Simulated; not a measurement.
Computed results, one entry a study.

```
! title: Puckered SnSe bilayer (AA) in a perpendicular field
! method: plane-wave DFT, PBE-D3(BJ), built-in PAW (and 1 further level or step)
! program: unnamed code
! settings of one run: cutoff 420 eV, 10×10×1 k-mesh, Fermi-Dirac occupations, smearing width 0.02585 eV, 2 layers, stack puckered SnSe bilayer (AA), PAW set soft 2
! cost: 12 runs, 90 min in all on 4 threads of Intel Xeon at 2.50GHz (Skylake/Cascade Lake), shared host (the runs of this entry)
! notes: The program’s warnings: xc potential rough in thin density. Semilocal functionals give gaps that are too small, and excitons are not included. Spin-orbit coupling is left out, which matters for the bands of elements this heavy.
! gap without field: 0.479 eV
! ionisation energy, upper face: 4.15 eV
! electron affinity, upper face: 3.67 eV
! equivalent conductor thickness, atoms held: 11.3 Å
CELL_PARAMETERS angstrom
4.26772 0.00000 0.00000
0.00000 4.24702 0.00000
0.00000 0.00000 26.82668
ATOMIC_POSITIONS crystal
Sn 0.01708 0.00000 0.33608
Se 0.48782 0.50000 0.33549
Se 0.98953 0.00000 0.43920
Sn 0.50556 0.50000 0.43897
Sn 0.00556 0.00000 0.56103
Se 0.48953 0.50000 0.56080
Se 0.98782 0.00000 0.66451
Sn 0.51708 0.50000 0.66392
```

[Logs are printed without paths, hosts, clocks, repeated set-up lines and the standing remarks that a program may print on its own settings, such as how far it seeks lower states.]

[Hosts, paths, dates, database ids (printed as entryN), source tags and the programs' standing remarks are cut or masked in the printed files.]

[Maps of the electrostatic potential energy from the program leave out the sawtooth potential of an applied field or a dipole correction, so their vacuum need not be flat; planar profiles and work functions include it.]
